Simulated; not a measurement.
# Simulated STM of Al(110)-(2x1)-Sn surface alloy, part 2 of 3

What would an STM show on Al(110)-(2x1)-Sn surface alloy at several biases?

Plane-wave DFT, LDA, built-in PAW (the session's first sound run).

So far, work function, upper face (eV): step 2 (relaxing the slab) 4.20.

## Step 3: Band densities for the images

This step: plane-wave DFT, LDA, built-in PAW; Tersoff-Hamann images.

In the Tersoff-Hamann model the current follows the density of the states between the Fermi level and the bias, at the tip's place. That density is a faint tail, so the mesh is dense, empty bands are added and converged tightly, and narrow windows give the spectrum.

Input file input.yaml:

```yaml
crystal:
  lattice:
    - [4.05, 0.0, 0.0]
    - [0.0, 5.7275649276, 0.0]
    - [0.0, 0.0, 23.3155649276]
  atoms:
    - { symbol: Al, position: [0.0, 0.0, 0.3645633304] }
    - { symbol: Al, position: [0.0, 0.5, 0.3645633304] }
    - { symbol: Al, position: [0.5, 0.25, 0.4259768641] }
    - { symbol: Al, position: [0.5, 0.75, 0.4259768641] }
    - { symbol: Al, position: [0.0, 0.0, 0.4817050468] }
    - { symbol: Al, position: [0.0, 0.5, 0.4858349431] }
    - { symbol: Al, position: [0.5, 0.2456217001, 0.5437826347] }
    - { symbol: Al, position: [0.5, 0.7543782999, 0.5437826347] }
    - { symbol: Al, position: [0.0, 0.0, 0.5981923703] }
    - { symbol: Sn, position: [0.0, 0.5, 0.6140184067] }
kpoints:
  mp_grid: { grid: [16, 10, 1] }
hamiltonian:
  xc: lda
scf:
  occupations: { method: fermi_dirac, width: 0.05 }
  convergence: { dr2_threshold: 1.0e-09 }
  n_extra_bands: 22
efield:
  axis: 3
  dipole_correction: true
  ramp_position: 0.97
  ramp_width: 0.06
output:
  band_densities:
    - { e_range: [-0.05, 0] }
    - { e_range: [-0.4, 0] }
    - { e_range: [-1.2, 0] }
    - { e_range: [0, 0.05] }
    - { e_range: [0, 0.4] }
    - { e_range: [0, 1.2] }
    - { e_range: [-2.0, -1.8] }
    - { e_range: [-1.8, -1.6] }
    - { e_range: [-1.6, -1.4] }
    - { e_range: [-1.4, -1.2] }
    - { e_range: [-1.2, -1.0] }
    - { e_range: [-1.0, -0.8] }
    - { e_range: [-0.8, -0.6] }
    - { e_range: [-0.6, -0.4] }
    - { e_range: [-0.4, -0.2] }
    - { e_range: [-0.2, 0.0] }
    - { e_range: [0.0, 0.2] }
    - { e_range: [0.2, 0.4] }
    - { e_range: [0.4, 0.6] }
    - { e_range: [0.6, 0.8] }
    - { e_range: [0.8, 1.0] }
    - { e_range: [1.0, 1.2] }
    - { e_range: [1.2, 1.4] }
    - { e_range: [1.4, 1.6] }
    - { e_range: [1.6, 1.8] }
    - { e_range: [1.8, 2.0] }
  band_residual_tolerance: 0.0001
  dos: { projected: true, e_range: [-5, 4] }
  write_potential: true
  write_density: true
  volumetric_format: npy
```

Launch:

```console
dft run input.yaml --threads 2 --pin off --max-ram 3072MiB --backend cpu --events-out ev --progress --plain --runs-dir out
```

Numbers of over 12 decimals in the logs are rounded to 6 here.

Log:

```text
[...]
Crystal: 10 atoms, lattice volume = 540.843 Å³
Basis set: ecut = 420 eV, 10583 PW (Γ)
Bands: 43, of which v1, the nominal top of the filled ones, is band 21 counted from 1 (20 counted from 0)
Symmetry: 4 space group operations
[...]
k-points: 54 of 160
[...]
SCF iter   1: F=—  HF=-10492.379889 eV  |F-HF|=—  |Δ(HF+E_count)|=         —  Δρ=2.54e-3  dr2=5.85e-2  ethr=1.77e-3  p=-0.005 e·Å  D=-1.53e-3 V/Å  ΔV_dip=0.04 eV  dr2_dipole=2.13e-3  V_vac-E_F(+/−)=4.22/4.18 eV  ⟨swp⟩=8.5  Hψ=13362  notcnv=0  defer=324
[...]
SCF iter   8: F=-10492.366278 eV  HF=-10492.366278 eV  |F-HF|=1.99e-9  |Δ(HF+E_count)|=   2.81e-8  Δρ=3.00e-7  dr2=6.67e-10  ethr=2.44e-12  p=-0.004 e·Å  D=-1.29e-3 V/Å  ΔV_dip=0.03 eV  dr2_dipole=9.47e-12  V_vac-E_F(+/−)=4.23/4.20 eV  ⟨swp⟩=22.8  Hψ=18875  notcnv=0
SCF 1 converged in 8 iterations: F = -10492.366278 eV  dr2 = 6.67e-10
[...]
SCF converged after 8 iterations
Free energy (F): -10492.366278 eV
[...]
Internal energy: -10492.326040 eV  (E = F + TS)
E sigma→0 (E₀):  -10492.346159 eV
Entropy (-TS):   -0.040238 eV (-4.024 meV/atom)
Fermi energy:    -0.139653 eV
Dipole field:    D = -0.001285 V/Å  (p = -0.003840 e·Å, saw-weighted, corrected)
Work function:   Φ+ = 4.2302 eV   Φ− = 4.2003 eV
[...]
--- Band table (eV; the first three rows and the last of 54) ---
  k-point 0: bands = [... 17 lower, -1.1600, -1.0736, 0.1466, 0.6133, 1.0677, 1.2693, 1.4418, 1.4613, ... 18 higher]
  k-point 1: bands = [... 17 lower, -1.0313, -1.0239, -0.2593, 0.6060, 0.6273, 1.4217, 1.5517, 1.7348, ... 18 higher]
  k-point 2: bands = [... 17 lower, -0.9047, -0.7261, -0.3209, -0.0909, 0.7464, 1.3812, 1.4540, 1.6071, ... 18 higher]
  k-point 53: bands = [... 17 lower, -1.6629, -1.2727, 0.6654, 0.7084, 0.7340, 1.0159, 1.0835, 1.1172, ... 18 higher]
--- Band densities, each state counted as filled ---
  window                                       electrons  max residual (eV)  cut levels
  e_range: [-0.05, 0]                           0.150000             6.9e-6           0
  e_range: [-0.4, 0]                            1.600000             6.9e-6           0
  e_range: [-1.2, 0]                            5.162500             6.9e-6           0
  e_range: [0, 0.05]                            0.350000             1.0e-5           0
  e_range: [0, 0.4]                             1.875000             4.3e-5           0
  e_range: [0, 1.2]                             6.262500             4.3e-5           0
  e_range: [-2, -1.8]                           0.812500             4.6e-6           0
  e_range: [-1.8, -1.6]                         0.637500             4.6e-6           0
  e_range: [-1.6, -1.4]                         0.725000             4.2e-6           0
  e_range: [-1.4, -1.2]                         0.837500             5.1e-6           0
  e_range: [-1.2, -1]                           0.987500             5.3e-6           0
  e_range: [-1, -0.8]                           0.725000             5.5e-6           0
  e_range: [-0.8, -0.6]                         0.800000             5.6e-6           0
  e_range: [-0.6, -0.4]                         1.050000             5.5e-6           0
  e_range: [-0.4, -0.2]                         0.475000             5.0e-6           0
  e_range: [-0.2, 0]                            1.125000             6.9e-6           0
  e_range: [0, 0.2]                             0.912500             1.8e-5           0
  e_range: [0.2, 0.4]                           0.962500             4.3e-5           0
  e_range: [0.4, 0.6]                           1.175000             4.3e-5           0
  e_range: [0.6, 0.8]                           1.012500             3.3e-5           0
  e_range: [0.8, 1]                             1.137500             3.1e-5           0
  e_range: [1, 1.2]                             1.062500             3.3e-5           0
  e_range: [1.2, 1.4]                           0.962500             3.3e-5           0
  e_range: [1.4, 1.6]                           1.050000             3.4e-5           0
  e_range: [1.6, 1.8]                           0.900000             3.1e-5           0
  e_range: [1.8, 2]                             1.250000             2.9e-5           0
```

It took 2.8 min on 2 threads of Arm Neoverse N1, shared host; peak memory 1.6 GiB; 5.5 min of CPU time.

Reading the cycles: dr2 is the Hartree energy of the density residual (eV), the measure of convergence; HF is the Harris–Foulkes estimate of the energy, which meets the free energy F at convergence.

Numbers from this step:

- energy at zero smearing: -10492.3462 eV
- work function, upper face: 4.230 eV
- work function, lower face: 4.200 eV
- dipole along the normal: -0.003840 e·Å
- decay constant at -0.05 V: 1.061 Å⁻¹
- decay constant at -0.4 V: 1.124 Å⁻¹
- decay constant at -1.2 V: 1.149 Å⁻¹
- decay constant at +0.05 V: 1.131 Å⁻¹
- decay constant at +0.4 V: 1.109 Å⁻¹
- decay constant at +1.2 V: 1.088 Å⁻¹
- step between the vacuum levels: 0.02996 eV

Tip height over the top atom over a1 and a2. Constant current at the density 1.542e-04 e/Å^3, sample bias +0.4 V.

Ten even steps from '_' (2.73 Å) to '@' (3.32 Å):
```
--------::::::::......__________________......::::::::------
--------::::::::....______________________....::::::::------
----------::::::......__________________......::::::--------
========------::::......______________......::::------======
++++++++++====----::::......______......::::----====++++++++
**********++++====----::::..........::::----====++++********
%%%%%%######****++====----::::::::::----====++****######%%%%
@@@@@@%%%%%%####**++++==----::::::----==++++**####%%%%%%@@@@
@@@@@@@@@@%%%%##****++====----------====++****##%%%%@@@@@@@@
@@@@@@@@@@%%%%####**++++==----------==++++**####%%%%@@@@@@@@
@@@@@@@@@@%%%%##****++====----------====++****##%%%%@@@@@@@@
@@@@@@%%%%%%####**++++==----::::::----==++++**####%%%%%%@@@@
%%%%%%######****++====----::::::::::----====++****######%%%%
**********++++====----::::..........::::----====++++********
++++++++++====----::::......______......::::----====++++++++
========------::::......______________......::::------======
----------::::::......__________________......::::::--------
--------::::::::....______________________....::::::::------
--------::::::::......__________________......::::::::------
--------::::::::......__________________......::::::::------
```
Columns: a1 from 0 to 0.967; rows upwards: a2 from 0 to 0.95.

Tip height over the top atom over a1 and a2. Constant current at the density 1.831e-06 e/Å^3, sample bias +0.4 V.

Ten even steps from '_' (4.88 Å) to '@' (5.14 Å):
```
::::::::::::........______________________........::::::::::
--------::::::::......__________________......::::::::------
====--------::::::........__________........::::::--------==
++++========------::::..................::::------========++
******++++++======----::::::::..::::::::----======++++++****
######******++++++====----::::::::::----====++++++******####
%%%%%%%%####****++++======----------======++++****####%%%%%%
@@@@@@%%%%%%####****++++==============++++****####%%%%%%@@@@
@@@@@@@@@@%%%%####**++++++==========++++++**####%%%%@@@@@@@@
@@@@@@@@@@%%%%####****++++==========++++****####%%%%@@@@@@@@
@@@@@@@@@@%%%%####**++++++==========++++++**####%%%%@@@@@@@@
@@@@@@%%%%%%####****++++==============++++****####%%%%%%@@@@
%%%%%%%%####****++++======----------======++++****####%%%%%%
######******++++++====----::::::::::----====++++++******####
******++++++======----::::::::..::::::::----======++++++****
++++========------::::..................::::------========++
====--------::::::........__________........::::::--------==
--------::::::::......__________________......::::::::------
::::::::::::........______________________........::::::::::
::::::::::::......__________________________......::::::::::
```
Columns: a1 from 0 to 0.967; rows upwards: a2 from 0 to 0.95.

Tip height over the top atom over a1 and a2. Constant current at the density 5.425e-04 e/Å^3, sample bias +1.2 V.

Ten even steps from '_' (2.73 Å) to '@' (3.26 Å):
```
++++++++++====----::::....__________....::::----====++++++++
++++++++++====----::....______________....::----====++++++++
++++++++======--::::....______________....::::--======++++++
++++++++++====----::....______________....::----====++++++++
******++++++====--::::....__________....::::--====++++++****
######******++++==----::..............::----==++++******####
%%%%%%######****++====--::::::..::::::--====++****######%%%%
@@@@@@%%%%%%##****++====----::::::----====++****##%%%%%%@@@@
@@@@@@@@@@%%%%##****++====----------====++****##%%%%@@@@@@@@
@@@@@@@@@@%%%%####**++++==----------==++++**####%%%%@@@@@@@@
@@@@@@@@@@%%%%##****++====----------====++****##%%%%@@@@@@@@
@@@@@@%%%%%%##****++====----::::::----====++****##%%%%%%@@@@
%%%%%%######****++====--::::::..::::::--====++****######%%%%
######******++++==----::..............::----==++++******####
******++++++====--::::....__________....::::--====++++++****
++++++++++====----::....______________....::----====++++++++
++++++++======--::::....______________....::::--======++++++
++++++++++====----::....______________....::----====++++++++
++++++++++====----::::....__________....::::----====++++++++
++++++++++====----::::....__________....::::----====++++++++
```
Columns: a1 from 0 to 0.967; rows upwards: a2 from 0 to 0.95.

Tip height over the top atom over a1 and a2. Constant current at the density 2.984e-06 e/Å^3, sample bias -1.2 V.

Ten even steps from '_' (4.87 Å) to '@' (5.13 Å):
```
::::::::::::........______________________........::::::::::
----::::::::::::........______________........::::::::::::--
--------------::::::......................::::::------------
==============------::::::::::::::::::::::------============
****++++++++++========------------------========++++++++++**
########********++++++==================++++++********######
%%%%%%%%########********++++++++++++++********########%%%%%%
@@@@@@@@%%%%%%%%######******************######%%%%%%%%@@@@@@
@@@@@@@@@@@@%%%%%%########**********########%%%%%%@@@@@@@@@@
@@@@@@@@@@@@@@%%%%%%######################%%%%%%@@@@@@@@@@@@
@@@@@@@@@@@@%%%%%%########**********########%%%%%%@@@@@@@@@@
@@@@@@@@%%%%%%%%######******************######%%%%%%%%@@@@@@
%%%%%%%%########********++++++++++++++********########%%%%%%
########********++++++==================++++++********######
****++++++++++========------------------========++++++++++**
==============------::::::::::::::::::::::------============
--------------::::::......................::::::------------
----::::::::::::........______________........::::::::::::--
::::::::::::........______________________........::::::::::
::::::::::........__________________________........::::::::
```
Columns: a1 from 0 to 0.967; rows upwards: a2 from 0 to 0.95.

Density over a1 and a2. Constant height 5 Å over the top atom, sample bias +0.4 V.

Ten even steps from '0' (1.42 × 1e-6 e/Å³) to '9' (2.56 × 1e-6 e/Å³):
```
222111110000000000000001111122
222221111100000000000111112222
333222211110000000001111222233
443333222211110001111222233334
555444333222111111122233344455
666655444332222222223344455666
777766654433322222333445666777
988887665544333333344556678888
999988766554433333445566788999
999988776554433333445567788999
999988766554433333445566788999
988887665544333333344556678888
777766654433322222333445666777
666655444332222222223344455666
555444333222111111122233344455
443333222211110001111222233334
333222211110000000001111222233
222221111100000000000111112222
222111110000000000000001111122
111111110000000000000001111111
```
Columns: a1 from 0 to 0.967; rows upwards: a2 from 0 to 0.95.

Local density of states 4 A over the top atom against energy, zero at the Fermi level; values in e/(Å³ eV):

```
energy (eV)  mean over the cell  over Sn (atom 10)  over Al (atom 9)
      -1.90              4.9e-6             1.1e-5            3.5e-6
      -1.70              2.9e-6             6.4e-6            3.1e-6
      -1.50              5.1e-6             1.2e-5            3.9e-6
      -1.30              1.3e-5             3.0e-5            5.8e-6
      -1.10              2.2e-5             4.1e-5            1.5e-5
      -0.90              1.9e-5             2.8e-5            2.0e-5
      -0.70              1.3e-5             2.4e-5            1.1e-5
      -0.50              3.5e-5             4.8e-5            3.7e-5
      -0.30              1.1e-5             2.6e-5            2.2e-6
      -0.10              5.1e-5             7.6e-5            4.5e-5
      -0.03              6.1e-5             9.4e-5            4.2e-5
       0.03              3.2e-5             4.7e-5            2.8e-5
       0.10              2.5e-5             5.4e-5            1.6e-5
       0.30              6.1e-5             9.0e-5            5.9e-5
       0.50              6.6e-5             8.8e-5            6.8e-5
       0.70              5.5e-5             8.3e-5            6.9e-5
       0.90              7.0e-5             1.1e-4            8.2e-5
       1.10              3.8e-5             5.5e-5            3.4e-5
       1.30              4.0e-5             7.8e-5            2.0e-5
       1.50              6.4e-5             7.5e-5            8.7e-5
       1.70              1.2e-4             2.2e-4            7.2e-5
       1.90              3.8e-4             5.2e-4            3.4e-4
```

States from -0.05 to 0 eV. Planar mean of the window's density against height over the top atom:

| height over the top atom (Å) | planar mean of the window's density (e/Å³) |
| --- | --- |
| 1.50 | 3.7e-4 |
| 1.75 | 2.5e-4 |
| 2.00 | 1.7e-4 |
| 2.25 | 1.1e-4 |
| 2.50 | 6.6e-5 |
| 2.75 | 4.0e-5 |
| 3.00 | 2.5e-5 |
| 3.25 | 1.5e-5 |
| 3.50 | 8.8e-6 |
| 3.75 | 5.2e-6 |
| 4.00 | 3.1e-6 |
| 4.25 | 1.8e-6 |
| 4.50 | 1.0e-6 |
| 4.75 | 6.1e-7 |
| 5.00 | 3.5e-7 |
| 5.25 | 2.1e-7 |
| 5.50 | 1.2e-7 |
| 5.75 | 6.9e-8 |
| 6.00 | 4.0e-8 |
| 6.25 | 2.3e-8 |
| 6.50 | 1.3e-8 |
| 6.75 | 7.8e-9 |
| 7.00 | 4.6e-9 |

Projected DOS per atom over height of the atomic layer and energy from the Fermi level. Layers: Al2 Al2 Al2 Al2 AlSn from below.

Ten even steps from '0' (0.250 states/eV) to '9' (0.662 states/eV), each cell a mean:
```
96678
83757
95757
64246
75456
74347
74146
94449
94439
81228
41225
63136
72226
41114
52325
63226
44335
32124
33134
01001
11111
12121
```
Columns: height of the atomic layer (Å) from 8.5 to 14.1; rows upwards: energy from the Fermi level (eV) from -4.97 to 3.92.

(Part 2 of 3 ends here.)

[Logs are printed without paths, hosts, clocks, repeated set-up lines and the standing remarks that a program may print on its own settings, such as how far it seeks lower states.]

[Hosts, paths, dates, database ids (printed as entryN), source tags and the programs' standing remarks are cut or masked in the printed files.]
